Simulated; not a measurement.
# Cs on Al(100): change of the work function

Aim: the work function of Al(100) at several coverages of Cs (hollow site), and the dipole that each adsorbate carries.

Main program and level: unnamed code; plane-wave DFT, PBE, built-in PAW.

This is a report of a sequence of runs, with most program output left out.

## Step 1: Starting point

The cell holds 4 atoms: 4 Al. Its edges and angles: a = 2.864 Å, b = 2.864 Å, c = 24.075 Å, α = 90.0°, β = 90.0°, γ = 90.0°. Vacuum lies along c.

Structure file:

```cif
data_structure
_symmetry_space_group_name_H-M 'P 1'
_symmetry_Int_Tables_number 1
_cell_length_a 2.8638
_cell_length_b 2.8638
_cell_length_c 24.0750
_cell_angle_alpha 90.000
_cell_angle_beta 90.000
_cell_angle_gamma 90.000
_cell_volume 197.45
loop_
_atom_site_label
_atom_site_type_symbol
_atom_site_fract_x
_atom_site_fract_y
_atom_site_fract_z
_atom_site_occupancy
Al1 Al 0.50000 0.50000 0.37383 1
Al2 Al 0.00000 0.00000 0.45794 1
Al3 Al 0.50000 0.50000 0.54206 1
Al4 Al 0.00000 0.00000 0.62617 1
```

## Step 2: The clean slab

The bare slab comes first, as the zero from which every change is counted. The two lowest layers are held at bulk places and the upper ones relax. The dipole correction removes the false field that a one-sided slab makes across the periodic vacuum, so each face gets a flat vacuum level of its own.

The input, input.yaml:

```yaml
crystal:
  lattice:
    - [2.8637824638, 0.0, 0.0]
    - [0.0, 2.8637824638, 0.0]
    - [0.0, 0.0, 24.075]
  atoms:
    - { symbol: Al, position: [0.5, 0.5, 0.3738317757] }
    - { symbol: Al, position: [0.0, 0.0, 0.4579439252] }
    - { symbol: Al, position: [0.5, 0.5, 0.5420560748] }
    - { symbol: Al, position: [0.0, 0.0, 0.6261682243] }
kpoints:
  mp_grid: { grid: [10, 10, 1] }
hamiltonian:
  xc: pbe
scf:
  occupations: { method: fermi_dirac, width: 0.1 }
  convergence: { dr2_threshold: 1.0e-08 }
efield:
  axis: 3
  dipole_correction: true
  ramp_position: 0.97
  ramp_width: 0.06
relax:
  f_tol: 0.02
  max_steps: 60
  constraints: [{ sites: [0, 1] }]
output:
  write_potential: true
  write_density: true
  volumetric_format: npy
```

Run with:

```console
$ dft run input.yaml --threads 2 --pin off --max-ram 3072MiB --backend cpu --events-out ev --progress --plain --runs-dir out
```

Run time: 13 s. Hardware: 2 threads of Arm Neoverse N1, shared host; peak memory 0.35 GiB.

The steps of the relaxation:

```tsv
step	energy less that of the first step (eV)	largest force component (eV/Å)
1	0.0000	0.1720
2	-0.0144	0.0623
3	-0.0170	0.0152
```

The run keeps the 8 symmetry operations that it works with, so distortions that break them were not tested.

The atoms that moved most (Å):

```tsv
atom	dx	dy	dz	length
Al4	0.000	0.000	0.131	0.131
Al3	0.000	0.000	0.080	0.080
```

This step gave:

- energy at zero smearing: -2149.0063 eV
- work function, upper face: 4.315 eV
- dipole along the normal: 7.08e-4 e·Å

Running mean over 2.025 Å of the planar mean; the ramp of the sawtooth is left out. Table of electron's electrostatic potential energy less the Fermi level by z:

```tsv
z (Å)	electron's electrostatic potential energy less the Fermi level (eV)
3	4.33
4	4.33
5	4.33
6	4.27
7	3.54
8	-0.456
9	-4.11
10	-4.56
11	-4.57
12	-4.31
13	-4.47
14	-4.35
15	-4.21
16	-1.43
17	3.03
18	4.21
19	4.31
20	4.31
21	4.32
```

The relaxation took 3 steps and lowered the energy by 0.017 eV; the largest force on the free atoms ends at 0.015 eV/Å.

The work function of the upper face is 4.32 eV.

## Step 3: Adsorbate added, k-mesh 4×4×1, coverage 0.111 ML

System of this step: Cs/Al(100). The cell holds 37 atoms: 36 Al and 1 Cs. Its edges and angles: a = 8.591 Å, b = 8.591 Å, c = 27.460 Å, α = 90.0°, β = 90.0°, γ = 90.0°. Vacuum lies along c.

The clean slab as it ended is repeated in the plane and the adsorbate is set on one face; the cell's size fixes the coverage, and the k-mesh shrinks with it to keep the sampling density about even. Adsorbate and upper layers relax, since the dipole depends on the height.

The input, input.yaml:

```yaml
crystal:
  lattice:
    - [8.5913473914, 0.0, 0.0]
    - [0.0, 8.5913473914, 0.0]
    - [0.0, 0.0, 27.4598358472]
  atoms:
    - { symbol: Al, position: [0.1666666667, 0.1666666667, 0.327751413] }
    - { symbol: Al, position: [0.0, 0.0, 0.4014954809] }
    - { symbol: Al, position: [0.1666666667, 0.1666666667, 0.4781484216] }
    - { symbol: Al, position: [0.0, 0.0, 0.5537543129] }
    - { symbol: Al, position: [0.1666666667, 0.5, 0.327751413] }
    - { symbol: Al, position: [0.0, 0.3333333333, 0.4014954809] }
    - { symbol: Al, position: [0.1666666667, 0.5, 0.4781484216] }
    - { symbol: Al, position: [0.0, 0.3333333333, 0.5537543129] }
[... 25 atom lines left out ...]
    - { symbol: Al, position: [0.6666666667, 0.6666666667, 0.4014954809] }
    - { symbol: Al, position: [0.8333333333, 0.8333333333, 0.4781484216] }
    - { symbol: Al, position: [0.6666666667, 0.6666666667, 0.5537543129] }
    - { symbol: Cs, position: [0.1666666667, 0.1666666667, 0.672248587] }
kpoints:
  mp_grid: { grid: [4, 4, 1] }
hamiltonian:
  xc: pbe
scf:
  occupations: { method: fermi_dirac, width: 0.1 }
  convergence: { dr2_threshold: 1.0e-08 }
efield:
  axis: 3
  dipole_correction: true
  ramp_position: 0.97
  ramp_width: 0.06
relax:
  f_tol: 0.02
  max_steps: 60
  constraints:
    - { sites: [0, 1, 4, 5, 8, 9, 12, 13, 16, 17, 20, 21, 24, 25, 28, 29, 32, 33] }
output:
  bader: true
  write_potential: true
  write_density: true
  volumetric_format: npy
```

The job ended after 14 min (2 threads; peak memory 2.5 GiB).

The steps of the relaxation:

```tsv
step	energy less that of the first step (eV)	largest force component (eV/Å)
1	0.0000	0.2001
2	-0.1118	0.1094
3	-0.1145	0.0602
4	-0.1154	0.0026
```

Forces are held to the 8 operations that the run works with; a distortion that breaks them can't arise in this run.

The atoms that moved most (Å):

```tsv
atom	dx	dy	dz	length
Cs37	0.000	0.000	-0.244	0.244
Al4	-0.009	-0.009	-0.157	0.157
Al16	0.009	-0.009	-0.157	0.157
Al8	-0.009	0.009	-0.157	0.157
Al20	0.009	0.009	-0.157	0.157
Al24	-0.001	0.000	-0.104	0.104
Al32	0.000	-0.001	-0.104	0.104
Al12	0.001	0.000	-0.104	0.104
```

Final coordinates:

```xyz
37
Lattice="8.5913 0.0000 0.0000 0.0000 8.5913 0.0000 0.0000 0.0000 27.4598" Properties=species:S:1:pos:R:3
Al    1.4319    1.4319    9.0000
Al    0.0000    0.0000   11.0250
Al    1.4319    1.4319   13.0314
Al   -0.0093   -0.0093   15.0494
Al    1.4319    4.2957    9.0000
Al    0.0000    2.8638   11.0250
Al    1.4319    4.3008   13.0377
Al   -0.0093    2.8731   15.0494
Al    1.4319    7.1595    9.0000
Al    0.0000    5.7276   11.0250
Al    1.4319    7.1544   13.0377
Al    0.0007    5.7276   15.1018
Al    4.2957    1.4319    9.0000
Al    2.8638    0.0000   11.0250
Al    4.3008    1.4319   13.0377
Al    2.8731   -0.0093   15.0494
Al    4.2957    4.2957    9.0000
Al    2.8638    2.8638   11.0250
Al    4.3000    4.3000   13.0432
Al    2.8731    2.8731   15.0494
Al    4.2957    7.1595    9.0000
Al    2.8638    5.7276   11.0250
Al    4.3000    7.1551   13.0432
Al    2.8631    5.7276   15.1018
Al    7.1595    1.4319    9.0000
Al    5.7276    0.0000   11.0250
Al    7.1544    1.4319   13.0377
Al    5.7276    0.0007   15.1018
Al    7.1595    4.2957    9.0000
Al    5.7276    2.8638   11.0250
Al    7.1551    4.3000   13.0432
Al    5.7276    2.8631   15.1018
Al    7.1595    7.1595    9.0000
Al    5.7276    5.7276   11.0250
Al    7.1551    7.1551   13.0432
Al    5.7276    5.7276   15.1020
Cs    1.4319    1.4319   18.2156
```

This step gave:

```
energy at zero smearing        : -25013.1805 eV
work function, upper face      : 1.608 eV
work function, lower face      : 4.309 eV
dipole along the normal        : 1.102 e·Å
step between the vacuum levels : -2.701 eV
```

Running mean over 2.025 Å of the planar mean; the ramp of the sawtooth is left out. The electron's electrostatic potential energy less the Fermi level by z:

z (Å), electron's electrostatic potential energy less the Fermi level (eV) and a bar from the least value:
```
      3.5       4.31 ##############################
      4.0       4.31 ##############################
      4.5       4.31 ##############################
      5.0       4.30 ##############################
      5.5       4.29 ##############################
      6.0       4.24 ##############################
      6.5       4.07 #############################
      7.0       3.51 ###########################
      7.5       1.88 ######################
      8.0      -0.51 ##############
      8.5      -2.81 ######
      9.0      -4.18 #
      9.5      -4.50 
     10.0      -4.55 
     10.5      -4.57 
     11.0      -4.57 
     11.5      -4.59 
     12.0      -4.59 
     12.5      -4.59 
     13.0      -4.56 
     13.5      -4.53 
     14.0      -4.50 
     14.5      -4.46 
     15.0      -4.25 #
     15.5      -3.16 #####
     16.0      -1.11 ############
     16.5       0.86 ##################
     17.0       1.91 ######################
     17.5       1.69 #####################
     18.0       1.13 ###################
     18.5       0.85 ##################
     19.0       0.94 ###################
     19.5       1.19 ###################
     20.0       1.46 ####################
     20.5       1.57 #####################
     21.0       1.60 #####################
     21.5       1.60 #####################
     22.0       1.61 #####################
     22.5       1.61 #####################
     23.0       1.61 #####################
     23.5       1.61 #####################
     24.0       1.61 #####################
```

The relaxation took 4 steps and lowered the energy by 0.12 eV; the largest force on the free atoms ends at 0.0026 eV/Å.

The covered face has 1.61 eV, -2.71 eV against the clean one; the bare back face has moved by -0.02 eV, a measure of how thin the slab is.

## Step 4: The covered slab, k-mesh 5×5×1, coverage 0.25 ML

System of this step: Cs/Al(100). The cell holds 17 atoms: 16 Al and 1 Cs. Cell: a = 5.728 Å, b = 5.728 Å, c = 27.460 Å, α = 90.0°, β = 90.0°, γ = 90.0°. Vacuum lies along c.

Another coverage, to see how the dipoles act on each other as their distance changes.

The input, input.yaml:

```yaml
crystal:
  lattice:
    - [5.7275649276, 0.0, 0.0]
    - [0.0, 5.7275649276, 0.0]
    - [0.0, 0.0, 27.4598358472]
  atoms:
    - { symbol: Al, position: [0.25, 0.25, 0.327751413] }
    - { symbol: Al, position: [0.0, 0.0, 0.4014954809] }
    - { symbol: Al, position: [0.25, 0.25, 0.4781484216] }
    - { symbol: Al, position: [0.0, 0.0, 0.5537543129] }
    - { symbol: Al, position: [0.25, 0.75, 0.327751413] }
    - { symbol: Al, position: [0.0, 0.5, 0.4014954809] }
    - { symbol: Al, position: [0.25, 0.75, 0.4781484216] }
    - { symbol: Al, position: [0.0, 0.5, 0.5537543129] }
    - { symbol: Al, position: [0.75, 0.25, 0.327751413] }
    - { symbol: Al, position: [0.5, 0.0, 0.4014954809] }
    - { symbol: Al, position: [0.75, 0.25, 0.4781484216] }
    - { symbol: Al, position: [0.5, 0.0, 0.5537543129] }
    - { symbol: Al, position: [0.75, 0.75, 0.327751413] }
    - { symbol: Al, position: [0.5, 0.5, 0.4014954809] }
    - { symbol: Al, position: [0.75, 0.75, 0.4781484216] }
    - { symbol: Al, position: [0.5, 0.5, 0.5537543129] }
    - { symbol: Cs, position: [0.25, 0.25, 0.672248587] }
kpoints:
  mp_grid: { grid: [5, 5, 1] }
hamiltonian:
  xc: pbe
scf:
  occupations: { method: fermi_dirac, width: 0.1 }
  convergence: { dr2_threshold: 1.0e-08 }
efield:
  axis: 3
  dipole_correction: true
  ramp_position: 0.97
  ramp_width: 0.06
relax:
  f_tol: 0.02
  max_steps: 60
  constraints: [{ sites: [0, 1, 4, 5, 8, 9, 12, 13] }]
output:
  bader: true
  dos: { projected: true, e_range: [-8, 4] }
  write_potential: true
  write_density: true
  volumetric_format: npy
  elf: true
```

Run time: 3.1 min. Hardware: 2 threads; peak memory 0.98 GiB.

The steps of the relaxation:

```tsv
step	energy less that of the first step (eV)	largest force component (eV/Å)
1	0.0000	0.1123
2	-0.0029	0.0847
3	-0.0055	0.0166
```

The run keeps the 8 symmetry operations that it works with, so distortions that break them were not tested.

The atoms that moved most (Å):

```tsv
atom	dx	dy	dz	length
Cs17	0.000	0.000	-0.073	0.073
Al15	0.000	0.000	0.012	0.012
Al3	0.000	0.000	0.008	0.008
Al7	0.000	0.000	0.008	0.008
Al11	0.000	0.000	0.008	0.008
Al4	-0.005	-0.005	-0.001	0.008
Al12	0.005	-0.005	-0.001	0.008
Al8	-0.005	0.005	-0.001	0.008
```

Numbers from this step:

```yaml
energy_at_zero_smearing: -14267.5759 eV
work_function_upper_face: 1.849 eV
work_function_lower_face: 4.321 eV
dipole_along_the_normal: 0.4481 e·Å
step_between_the_vacuum_levels: -2.472 eV
```

Running mean over 2.025 Å of the planar mean; the ramp of the sawtooth is left out. The electron's electrostatic potential energy less the Fermi level by z:

z (Å), electron's electrostatic potential energy less the Fermi level (eV) and a bar from the least value:
```
      3.5       4.32 ##############################
      4.0       4.32 ##############################
      4.5       4.32 ##############################
      5.0       4.32 ##############################
      5.5       4.30 ##############################
      6.0       4.26 ##############################
      6.5       4.09 #############################
      7.0       3.54 ###########################
      7.5       1.93 ######################
      8.0      -0.44 ##############
      8.5      -2.73 ######
      9.0      -4.10 ##
      9.5      -4.45 
     10.0      -4.55 
     10.5      -4.60 
     11.0      -4.55 
     11.5      -4.33 #
     12.0      -4.26 #
     12.5      -4.28 #
     13.0      -4.45 
     13.5      -4.46 
     14.0      -4.39 #
     14.5      -4.33 #
     15.0      -4.21 #
     15.5      -3.47 ####
     16.0      -1.65 ##########
     16.5       0.13 ################
     17.0       0.91 ###################
     17.5       0.19 ################
     18.0      -0.99 ############
     18.5      -1.59 ##########
     19.0      -1.24 ###########
     19.5      -0.38 ##############
     20.0       0.56 #################
     20.5       1.20 ####################
     21.0       1.48 ####################
     21.5       1.63 #####################
     22.0       1.73 #####################
     22.5       1.78 #####################
     23.0       1.81 ######################
     23.5       1.83 ######################
     24.0       1.84 ######################
```

The density of states has structure finer than the step of the table below, so its rows give means over 0.25 eV, whole bins alone (the curve runs from -8 to 1.98 eV). Peaks (eV: height): -6.890: 19.0, -6.020: 14.4, -1.290: 21.3, 0.570: 16.7, 0.690: 29.5, 1.800: 33.4, 1.950: 20.4.

The density of states by energy, zero at the Fermi level; means over each step:

energy (eV), density of states (states/eV a cell) and a bar:
```
    -7.75        1.7 
    -7.50        5.6 #######
    -7.25        2.2 #
    -7.00        3.9 ####
    -6.75        3.9 ####
    -6.50        4.3 ####
    -6.25        3.3 ###
    -6.00        7.7 ##########
    -5.75        5.3 ######
    -5.50        4.2 ####
    -5.25        2.3 #
    -5.00        2.0 
    -4.75        6.5 ########
    -4.50        5.2 ######
    -4.25        5.2 ######
    -4.00        6.0 #######
    -3.75        6.8 ########
    -3.50        5.5 ######
    -3.25        4.4 #####
    -3.00        4.3 ####
    -2.75        9.4 #############
    -2.50        4.2 ####
    -2.25        6.1 #######
    -2.00        7.4 #########
    -1.75        7.6 ##########
    -1.50        9.2 ############
    -1.25        7.9 ##########
    -1.00        5.6 ######
    -0.75        5.6 #######
    -0.50        8.2 ###########
    -0.25        9.4 #############
     0.00        7.6 ##########
     0.25        5.6 ######
     0.50       12.1 #################
     0.75       10.6 ###############
     1.00        6.9 #########
     1.25        7.9 ##########
     1.50        9.5 #############
     1.75       19.7 ##############################
```

Projected DOS per atom over height of the atomic layer and energy from the Fermi level. Layers: Al4 Al4 Al4 Al4 Cs from below.

Values in states/eV, 22 rows by 5 columns, each cell a mean:
```
0.67 0.47 0.56 0.69 0.34
0.43 0.29 0.32 0.48 0.39
0.39 0.39 0.36 0.41 0.91
0.52 0.49 0.51 0.50 0.97
0.58 0.33 0.34 0.66 0.62
0.55 0.35 0.35 0.61 0.08
0.41 0.26 0.28 0.41 0.04
0.57 0.43 0.42 0.60 0.09
0.47 0.43 0.46 0.45 0.08
0.38 0.31 0.31 0.41 0.03
0.48 0.37 0.37 0.54 0.03
0.27 0.30 0.29 0.29 0.02
0.40 0.37 0.36 0.43 0.05
0.37 0.33 0.33 0.39 0.04
0.42 0.40 0.41 0.44 0.02
0.11 0.14 0.14 0.11 0.01
0.22 0.28 0.28 0.23 0.01
0.30 0.44 0.44 0.30 0.02
0.22 0.25 0.25 0.22 0.02
0.16 0.25 0.24 0.16 0.02
0.19 0.28 0.28 0.19 0.02
0.12 0.16 0.16 0.12 0.01
```
Columns: height of the atomic layer (Å) from 9 to 18.4 (not evenly spaced); rows upwards: energy from the Fermi level (eV) from -7.96 to 1.95.

Valence density in the ca plane at fractional y = 0.250, with atoms of Al and Cs within 0.2 Å of it. It is the smooth field of the valence electrons, not physical close to the nuclei.

Values in units of 1e-1 e/Å³, 8 rows by 16 columns, each cell a mean:
```
2.0 1.9 1.7 1.8 2.0 1.9 1.7 1.0 0.3 0.3 0.2 0.0 0.0 0.0 0.0 0.0
1.0 1.7 1.2 1.7 1.0 1.7 1.1 0.6 0.2 0.1 0.0 0.0 0.0 0.0 0.0 0.0
1.3 1.8 1.3 1.8 1.2 1.8 1.2 0.7 0.2 0.1 0.1 0.0 0.0 0.0 0.0 0.0
2.1 1.9 1.9 1.8 2.0 1.9 1.8 1.1 0.4 0.6 0.4 0.1 0.0 0.0 0.0 0.0
2.1 1.9 1.7 1.8 2.0 1.9 1.7 1.0 1.3 6.3 4.2 0.3 0.0 0.0 0.0 0.0
1.0 1.7 1.2 1.7 0.9 1.7 1.1 0.7 3.5 7.4 8.2 0.8 0.0 0.0 0.0 0.0
1.3 1.8 1.3 1.8 1.3 1.8 1.2 0.8 2.9 8.7 7.9 0.7 0.0 0.0 0.0 0.0
2.1 1.9 1.9 1.8 2.0 1.9 1.8 1.1 0.9 4.0 2.6 0.2 0.0 0.0 0.0 0.0
```
Columns run along c (16.0 Å, from fractional 0.32 to 0.90 of the cell), rows up along a (5.7 Å). Atoms in or near the plane, at fractional coordinates: Al at (0.33, 0.25), Al at (0.48, 0.25), Al at (0.33, 0.75), Al at (0.48, 0.75), Cs at (0.67, 0.25).

Electrostatic potential energy in the ca plane at fractional y = 0.250, with atoms of Al and Cs within 0.2 Å of it. With pseudopotentials it is smooth inside the atoms' cores, unlike the true potential.

Ten even steps from '0' (-22 eV) to '9' (4 eV), each cell a mean:
```
77888888888777898889999998888899999999999999
22478888885223689999999999999999999999999999
33258999862342379999999999999999999999999999
65248999861564279999999999999999999999999999
33258999862242379999999999999999999999999999
22478888885323689999999999999999999999999999
77788888888767898889999998888899999999999999
78888888898878898888999987667889999999999999
45688888887545789889999863113688999999999999
22268999874222489999998720000378999999999999
55248999862463279999998500000168899999999999
55248999862463279999998500000168899999999999
22268999874222489999998720000378999999999999
45688888887546789889999863113688999999999999
88888888898888898888999987667889999999999999
```
Columns run along c (16.0 Å, from fractional 0.32 to 0.90 of the cell; values clipped at the 3rd and 97th percentile), rows up along a (5.7 Å). Atoms in or near the plane, at fractional coordinates: Al at (0.33, 0.25), Al at (0.48, 0.25), Al at (0.33, 0.75), Al at (0.48, 0.75), Cs at (0.67, 0.25).

ELF in the ca plane at fractional y = 0.250, with atoms of Al and Cs within 0.2 Å of it. It is the smooth field of the valence electrons, not physical close to the nuclei.

Ten even steps from '0' (0.01) to '9' (0.88), each cell a mean:
```
88766666666777666777752001232100000122111000
65665544566545765555542100000000001222211000
11254333464001554333221000000000012232210000
43144322452020353222111000000000122332210000
11254333464101554333221000000000012232210000
65665544566545665555542000000000001222211000
87766666666777666777752001232100000122111000
87666766666677666788751026887520000011111000
87766655566667765666531279999852000011111000
32465434566213654444311599779974100001111000
22144322453010353222101796117985100001111000
22144322453020353222101796117985100001111000
32465434566213664444311599779974100001111000
87766655566667765666530279999852000011111000
87666776666677666788751026887520000011111000
```
Columns run along c (16.0 Å, from fractional 0.32 to 0.90 of the cell), rows up along a (5.7 Å). Atoms in or near the plane, at fractional coordinates: Al at (0.33, 0.25), Al at (0.48, 0.25), Al at (0.33, 0.75), Al at (0.48, 0.75), Cs at (0.67, 0.25).

The relaxation took 3 steps and lowered the energy by 0.0055 eV; the largest force on the free atoms ends at 0.017 eV/Å.

By hand: a sheet of dipoles makes a step −p/(ε₀A) in the electron's potential. With e/ε₀ = 180.95 V·Å, p = 0.4481 e·Å and A = 32.80 Å², that is −180.95 × (0.4481) / 32.80 = -2.472 eV, and the two vacuum levels of the run differ by -2.472 eV.

The covered face has 1.85 eV, -2.47 eV against the clean one; the bare back face has moved by -0.01 eV, a measure of how thin the slab is.

## Step 5: Work function against coverage

This step: plane-wave DFT, PBE, built-in PAW; work function against coverage.

The runs are now put side by side.

This step gave:

| Quantity | Value |
| --- | --- |
| work function of the clean face | 4.315 eV |
| largest change of the work function | -2.708 eV |

Work function of the covered face against coverage:

```tsv
coverage (adsorbates/nm²)	work function of the covered face (eV)
0.00	4.32
1.35	1.61
3.05	1.85
```

The dipole per adsorbate comes from the change of the cell's dipole. Coverage, by row:

```tsv
coverage (1/nm²)	coverage (ML)	work function (eV)	change (eV)	dipole per adsorbate, positive end outwards (debye)	mean height of the added atoms over the highest substrate atom (Å)
1.355	0.1111	1.608	-2.708	5.262	3.114
3.048	0.25	1.849	-2.466	2.139	3.183
```

[end of part 1 of 2]

[Logs are printed without paths, hosts, clocks, repeated set-up lines and the standing remarks that a program may print on its own settings, such as how far it seeks lower states.]

[Hosts, paths, dates, database ids (printed as entryN), source tags and the programs' standing remarks are cut or masked in the printed files.]

[Maps of the electrostatic potential energy from the program leave out the sawtooth potential of an applied field or a dipole correction, so their vacuum need not be flat; planar profiles and work functions include it.]

[The density of states shown here was stored with 400 of the rows of the run's finer table, so its peaks can read low, often by over a quarter, or be missed, and its means over a window can be off by a tenth or more.]
